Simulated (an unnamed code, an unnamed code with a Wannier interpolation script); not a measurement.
Rows from a G0W0 calculation on GaN (honeycomb monolayer) (unnamed code; G0W0 on PBE, plane waves, PAW; 12×12×1 mesh, 336 empty bands, screening to 80 eV), in eV. Spin-orbit coupling is left out.

```
row      Σx     Σc     Vxc     Z
  A   -5.23  -3.47   -9.65  0.80
  B  -24.34   2.77  -20.61  0.76
  C   -2.21  -1.38   -4.14  0.88
  D  -21.07   3.01  -17.09  0.74
  E   -8.76  -2.70  -12.52  0.81
  F   -9.49  -4.39  -15.30  0.73
```

**Question.** Which rows are filled states and which are empty ones, and how can one tell?

Filled: B and D. Empty: A, C, E and F. The sign of Σc tells: for a filled state bare exchange, which holds its interaction with itself, lies below Vxc (Σx − Vxc is -3.7 eV or lower here) and screening gives part back as a positive Σc. For an empty state Σx lies above Vxc (+1.9 eV or more) and the Coulomb hole leaves Σc negative.

The run (unnamed code, G0W0, PBE, GaN, 2 atoms, k-mesh 12×12×1, cutoff 420 eV, 336 empty bands, screening cutoff 80 eV, contour deformation) took 3.3 min on 12 threads of Intel Xeon 6975P-C (Granite Rapids), shared host.

[Paths, hosts, dates, memory and timing lines, banners, echoed tables and standing remarks are left out of the program output.]

[Logs are printed without paths, hosts, clocks, repeated set-up lines and the standing remarks that a program may print on its own settings, such as how far it seeks lower states.]

[Runs of the session that timed out or met a known fault of the program may be left out.]

[Hosts, paths, dates, database ids (printed as entryN), source tags and the programs' standing remarks are cut or masked in the printed files.]
